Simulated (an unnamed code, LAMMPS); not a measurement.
## Finding the fault: glassy 83P2O5-17Al2O3 (mol %) (80 atoms)

Program: the unnamed code. The cell: 20 P, 4 Al and 56 O.

input.yaml reads:

```yaml
crystal:
  lattice:
    - [10.13788, 0.0, 0.0]
    - [0.0, 10.13788, 0.0]
    - [0.0, 0.0, 10.13788]
  atoms:
    - { symbol: P, position: [0.89564, 0.83352, 0.90719] }
    - { symbol: P, position: [0.94592, 0.36807, 0.40019] }
    - { symbol: P, position: [0.82072, 0.60889, 0.70825] }
    - { symbol: P, position: [0.21219, 0.44798, 0.05966] }
    - { symbol: P, position: [0.04901, 0.69669, 0.14733] }
    - { symbol: P, position: [0.55341, 0.24873, 0.00188] }
    - { symbol: P, position: [0.86927, 0.9634, 0.3748] }
    - { symbol: P, position: [0.31876, 0.64356, 0.6194] }
    - { symbol: P, position: [0.39003, 0.88753, 0.79302] }
    - { symbol: P, position: [0.53273, 0.29483, 0.41695] }
    - { symbol: P, position: [0.2501, 0.38028, 0.75526] }
    - { symbol: P, position: [0.76397, 0.18807, 0.21273] }
    - { symbol: P, position: [0.82021, 0.03899, 0.67019] }
    - { symbol: P, position: [0.95335, 0.32265, 0.70309] }
    - { symbol: P, position: [0.92805, 0.32964, 0.02085] }
    - { symbol: P, position: [0.4749, 0.89597, 0.29867] }
    - { symbol: P, position: [0.15115, 0.01397, 0.94574] }
    - { symbol: P, position: [0.24697, 0.31828, 0.34093] }
    [... 56 atom lines left out ...]
    - { symbol: O, position: [0.02259, 0.92676, 0.92985] }
    - { symbol: O, position: [0.36467, 0.7622, 0.71048] }
    - { symbol: O, position: [0.0694, 0.36599, 0.06227] }
    - { symbol: O, position: [0.08419, 0.37499, 0.35068] }
    - { symbol: O, position: [0.86789, 0.93135, 0.76828] }
    - { symbol: O, position: [0.25311, 0.39072, 0.19648] }
kpoints:
  mp_grid: { grid: [1, 1, 1] }
hamiltonian:
  xc: pbe
scf:
  occupations: { method: fixed }
  eigensolver: { kind: { support_functions: { accuracy: medium, radius: 2.0 } } }
  max_iter: 50
output:
  forces: true
```

Started as:

```sh
> dft run input.yaml --threads 8 --pin off --max-ram 15872MiB --backend cpu --events-out ev --progress --plain --runs-dir out
```

What it wrote:

```text
Warning: scf.eigensolver.kind.support_functions: disabling space-group detection — the functions' gradient is summed over unrotated k-points, so no spatial operation reduces the k-mesh or symmetrises the density; time reversal is kept, so that k and −k are solved as one point where they differ and the mesh holds both, and exact exchange and, on two spinor components, a DFT+U term hold to it where the run has them: [...]
Warning: basis.ecutwfc = 464 eV, auto-derived: no grid that the accuracy of the support functions lays serves the files at the lower one that their records recommend; a deck with other species or settings can derive another value
settings of this run that can trade accuracy for cost: scf.eigensolver.kind.support_functions [...]
Engine: dft, aarch64-unknown-linux-gnu
Pseudopotentials: kind: paw
Pseudopotential: P, paw, valence charge 5, recommended cutoff 420 eV (normal), P.paw
Pseudopotential: Al, paw, valence charge 3, recommended cutoff 420 eV (normal), Al.paw
Pseudopotential: O, paw, valence charge 6, recommended cutoff 420 eV (normal), O.paw
[... 5 lines on functional and potentials left out ...]
Error: SCF: the radius of support functions is under 3.46 Å, the least for these sites at the functions' level (scf.eigensolver.kind.support_functions.accuracy). Use scf.eigensolver.kind: auto, or type scf.eigensolver.kind.support_functions.radius at least as long, [...]
```

It took 2.3 s on 8 threads of Arm Neoverse V2, shared host; peak memory 0.26 GiB.

Q: Name the fault and the fix.

A radius far too short: support_functions.radius = 2.0.

The fix is to leave the radius at the level's default.

The run ended with an error.

[Logs are printed without paths, hosts, clocks, repeated set-up lines and the standing remarks that a program may print on its own settings, such as how far it seeks lower states.]

[Hosts, paths, dates, database ids (printed as entryN), source tags and the programs' standing remarks are cut or masked in the printed files.]
